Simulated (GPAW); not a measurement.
# WSi2N4 monolayer: work function by functional and basis, part 2 of 2

How far do functional and basis move the work function of WSi2N4 monolayer? Where a layer proves gapped, the work function hangs on where the smearing puts the Fermi level, and the band edges take its place.

GPAW 26.7.0; GPAW, PAW setups; layer in a repeated cell with vacuum, relaxation of atoms and in-plane cell (the session's first sound run).

So far, upper work function (eV): step 3 (plane waves, PBE) 4.35; step 4 (GPAW, PAW setups) 4.73; step 5 (RPBE) 4.18; step 6 (revPBE) 4.23; step 7 (LDA) 4.77.

## Step 8: OptPBE vdW: xc = "optPBE-vdW"

Level of this step: GPAW, PAW setups; slab in vacuum (GPAW).

The same geometry under optPBE-vdW, to see how far the functional moves the levels against the vacuum (the van der Waals functionals take revPBE setups).

File run.py:

```python
import json
import numpy as np
from ase import Atoms
from gpaw import GPAW, PW

slab = Atoms(
    ['N', 'Si', 'N', 'W', 'N', 'Si', 'N'],
    positions=[
        [-0.00000, -0.00000, 8.00000],
        [-0.00000, 1.66238, 8.53906],
        [-0.00000, 1.66238, 10.30198],
        [-0.00000, -0.00000, 11.57560],
        [-0.00000, 1.66238, 12.84923],
        [0.00000, 1.66238, 14.61214],
        [-0.00000, 0.00000, 15.15120]],
    cell=[[2.87934, -0.0, 0.0], [-1.43967, 2.49357, 0.0], [0.0, 0.0, 23.1512]],
    pbc=[True, True, False])

slab.calc = GPAW(mode=PW(500), xc='optPBE-vdW', kpts={'size': (12, 12, 1), 'gamma': True},
                 occupations={'name': 'fermi-dirac', 'width': 0.05}, nbands='200%',
                 convergence={'density': 1e-05}, maxiter=200,
                 poissonsolver={'dipolelayer': 'xy'},
                 symmetry={'tolerance': 1e-3}, txt='slab.txt')
result = {}
energy = slab.get_potential_energy()
fermi = slab.calc.get_fermi_level()
v = slab.calc.get_electrostatic_potential().mean((0, 1)) - fermi
n = slab.calc.get_pseudo_density().mean((0, 1))
L = slab.cell[2, 2]
z = np.arange(len(v)) * L / len(v)
low, high = slab.positions[:, 2].min(), slab.positions[:, 2].max()
below, above = np.interp([low - 5.8, high + 5.8], z, v)
slopes = [np.interp(x, z, np.gradient(v, z)) for x in (low - 5.8, high + 5.8)]
eps = np.array([[slab.calc.get_eigenvalues(k, s) for k in range(len(slab.calc.get_ibz_k_points()))]
                for s in range(slab.calc.get_number_of_spins())]) - fermi
top, bottom = eps[eps < 0].max(), eps[eps > 0].min()
dipole = slab.get_dipole_moment()[2]
print(f'energy {energy:.4f} eV, Fermi level {fermi:.4f} eV, dipole {dipole:.5f} e A')
print(f'potential 5.8 A off the faces, from the Fermi level: lower {below:.4f} eV, upper {above:.4f} eV')
print(f'slope of the potential there: lower {slopes[0]:.5f}, upper {slopes[1]:.5f} eV/A')
print(f'nearest levels on the mesh: {top:.4f} and {bottom:.4f} eV')
print('magnetic moment', round(slab.get_magnetic_moment(), 3))
result.update(energy=energy, fermi=fermi, dipole=dipole, below=below, above=above, slopes=slopes, edges=[top, bottom],
              z=z.tolist(), v=v.tolist(), n=n.tolist(), positions=slab.positions.tolist(),
              forces=slab.get_forces(apply_constraint=False).tolist(), moments=slab.get_magnetic_moments().tolist())
json.dump(result, open('result.json', 'w'))
```

Run with:

```console
> OMP_NUM_THREADS=1 OPENBLAS_NUM_THREADS=1 python run.py
```

Output:

```text
energy -94.5124 eV, Fermi level 2.0804 eV, dipole 0.00007 e A
potential 5.8 A off the faces, from the Fermi level: lower 4.5639 eV, upper 4.5627 eV
slope of the potential there: lower -0.00116, upper 0.00116 eV/A
nearest levels on the mesh: -1.1481 and 1.4720 eV
magnetic moment 0.0
```

Wall time 63 s (1 thread of Arm Neoverse V2, shared host); peak memory 0.39 GiB.

This step gave:

- dipole along the normal: 7.41e-5 e·Å
- levels nearest the Fermi level on the mesh: -1.148, 1.472 eV from the Fermi level
- upper work function: 4.563 eV
- lower work function: 4.564 eV
- upper ionisation energy: 5.711 eV

The highest filled level lies 1.15 eV under the Fermi level, so the ionisation energy from the upper face is 4.563 + 1.15 = 5.711 eV, against 5.448 eV in the base run.

## Step 9: Real-space grid: mode = "fd"

A real-space grid is a second complete basis, so it checks the plane-wave result.

run.py: that of step 8 with these lines changed.

```diff
@@ -3,3 +3,3 @@
 from ase import Atoms
-from gpaw import GPAW, PW
+from gpaw import GPAW
 
@@ -18,3 +18,3 @@
 
-slab.calc = GPAW(mode=PW(500), xc='optPBE-vdW', kpts={'size': (12, 12, 1), 'gamma': True},
+slab.calc = GPAW(mode='fd', h=0.18, xc='PBE', kpts={'size': (12, 12, 1), 'gamma': True},
                  occupations={'name': 'fermi-dirac', 'width': 0.05}, nbands='200%',
```

Output:

```text
energy -62.7015 eV, Fermi level -4.2868 eV, dipole 0.00007 e A
potential 5.8 A off the faces, from the Fermi level: lower 4.2874 eV, upper 4.2862 eV
slope of the potential there: lower -0.00000, upper 0.00000 eV/A
nearest levels on the mesh: -1.1993 and 1.2889 eV
magnetic moment 0.0
```

The job ended after 2 min (1 thread; peak memory 0.49 GiB).

Numbers from this step:

| Item | Value |
| --- | --- |
| dipole along the normal | 7.46e-5 e·Å |
| levels nearest the Fermi level on the mesh | -1.199, 1.289 eV from the Fermi level |
| upper work function | 4.286 eV |
| lower work function | 4.287 eV |
| upper ionisation energy | 5.485 eV |

The highest filled level lies 1.20 eV under the Fermi level, so the ionisation energy from the upper face is 4.286 + 1.20 = 5.485 eV, against 5.448 eV in the base run.

## Step 10: Atomic orbitals: mode = "lcao"

Atom-centred orbitals end a few angstrom from the surface, which tests how much the density's tail matters.

run.py: that of step 9 with these lines changed.

```diff
@@ -18,4 +18,4 @@
 
-slab.calc = GPAW(mode='fd', h=0.18, xc='PBE', kpts={'size': (12, 12, 1), 'gamma': True},
-                 occupations={'name': 'fermi-dirac', 'width': 0.05}, nbands='200%',
+slab.calc = GPAW(mode='lcao', basis='dzp', h=0.18, xc='PBE', kpts={'size': (12, 12, 1), 'gamma': True},
+                 occupations={'name': 'fermi-dirac', 'width': 0.05}, nbands='120%',
                  convergence={'density': 1e-05}, maxiter=200,
```

Output:

```text
energy -57.8817 eV, Fermi level -3.9734 eV, dipole 0.00007 e A
potential 5.8 A off the faces, from the Fermi level: lower 3.9740 eV, upper 3.9728 eV
slope of the potential there: lower -0.00000, upper -0.00000 eV/A
nearest levels on the mesh: -1.4477 and 0.9804 eV
magnetic moment 0.0
```

Run time: 2.1 min. Hardware: 1 thread; peak memory 0.27 GiB.

This step gave:

* dipole along the normal: 7.44e-5 e·Å
* levels nearest the Fermi level on the mesh: -1.448, 0.9804 eV from the Fermi level
* upper work function: 3.973 eV
* lower work function: 3.974 eV
* upper ionisation energy: 5.420 eV

The highest filled level lies 1.45 eV under the Fermi level, so the ionisation energy from the upper face is 3.973 + 1.45 = 5.420 eV, against 5.448 eV in the base run.

## Step 11: All levels side by side

Times are for 1 thread of Arm Neoverse V2, shared host. The runs compared:

```csv
no.,run,upper ionisation energy (eV),time,memory (GiB)
1,pw,5.448,53 s,0.25
2,vdW DF2,5.944,77 s,0.39
3,RPBE,5.297,53 s,0.25
4,revPBE,5.308,53 s,0.25
5,LDA,5.813,51 s,0.25
6,optPBE vdW,5.711,63 s,0.39
7,fd,5.485,2 min,0.49
8,lcao,5.420,2.1 min,0.27
```

## Step 12: Side by side

Results and costs are gathered.

This step: comparison of work functions, dipole and cost (GPAW 26.7.0).

Ladder, by row:

```csv
step,code,"work function, upper (eV)","work function, lower (eV)",dipole (e Å),wall time (s),peak memory (GiB),threads
pw,GPAW,4.345,4.347,7.36e-5,52.89,0.25,1
vdW-DF2,GPAW,4.733,4.734,7.42e-5,76.95,0.39,1
RPBE,GPAW,4.182,4.184,7.38e-5,53.02,0.25,1
revPBE,GPAW,4.23,4.231,7.38e-5,52.72,0.25,1
LDA,GPAW,4.769,4.77,7.35e-5,51.4,0.25,1
optPBE-vdW,GPAW,4.563,4.564,7.41e-5,63.03,0.39,1
fd,GPAW,4.286,4.287,7.46e-5,117.5,0.49,1
lcao,GPAW,3.973,3.974,7.44e-5,125.4,0.27,1
```

## Step 13: A changed run

One more run, with changed settings.

This step: GPAW, PAW setups; slab in vacuum (GPAW 26.7.0).

run.py: that of step 10 with these lines changed.

```diff
@@ -3,3 +3,3 @@
 from ase import Atoms
-from gpaw import GPAW
+from gpaw import GPAW, PW
 
@@ -18,5 +18,5 @@
 
-slab.calc = GPAW(mode='lcao', basis='dzp', h=0.18, xc='PBE', kpts={'size': (12, 12, 1), 'gamma': True},
-                 occupations={'name': 'fermi-dirac', 'width': 0.05}, nbands='120%',
-                 convergence={'density': 1e-05}, maxiter=200,
+slab.calc = GPAW(mode=PW(500), xc='pbe96', kpts={'size': (12, 12, 1), 'gamma': True},
+                 occupations={'name': 'fermi-dirac', 'width': 0.05}, nbands='200%',
+                 convergence={'density': 1e-05}, maxiter=100,
                  poissonsolver={'dipolelayer': 'xy'},
```

Output:

```text
NameError: Unknown functional: pbe96.
```

Wall time 0.63 s (1 thread); peak memory 0.1 GiB.

The program refused the input before any cycle.

The program's message: “NameError: Unknown functional: pbe96.”

The change that led to it: xc = "pbe96".

## Step 14: Results

| Item | Value |
| --- | --- |
| work function, both faces (Fermi level placed in the gap by the smearing) | 4.35 eV |
| ionisation energy from the upper face (highest filled level on the mesh) | 5.45 eV |
| electron affinity from the upper face (lowest empty Kohn-Sham level on the mesh) | 3.00 eV |
| dipole along the normal | 7.4e-5 e Å, near the numerical noise |

What this shows: With plane waves and PBE the ionisation energy from the upper face is 5.45 eV and the Kohn-Sham electron affinity 3.00 eV. The levels nearest the Fermi level on the mesh lie 2.45 eV apart, so the slab is gapped there: the smearing puts the Fermi level inside the gap, and from either face the ionisation energy is the work function plus 1.1 eV. Both are Kohn-Sham levels on the mesh, and semilocal gaps are too small, so the affinity tends to come out too large and the ionisation energy too small. Work functions of a gapped slab move with the place of the Fermi level in the gap; over the runs without a planted fault the highest filled level on the mesh lies 5.30 (RPBE) to 5.94 eV (vdW-DF2) under the upper vacuum level. With elements this heavy, spin-orbit coupling can move band edges by tenths of an eV. The layer's cell and atoms come from the relaxation; spin-orbit coupling and temperature are left out.

[Logs are printed without paths, hosts, clocks, repeated set-up lines and the standing remarks that a program may print on its own settings, such as how far it seeks lower states.]

[Hosts, paths, dates, database ids (printed as entryN), source tags and the programs' standing remarks are cut or masked in the printed files.]
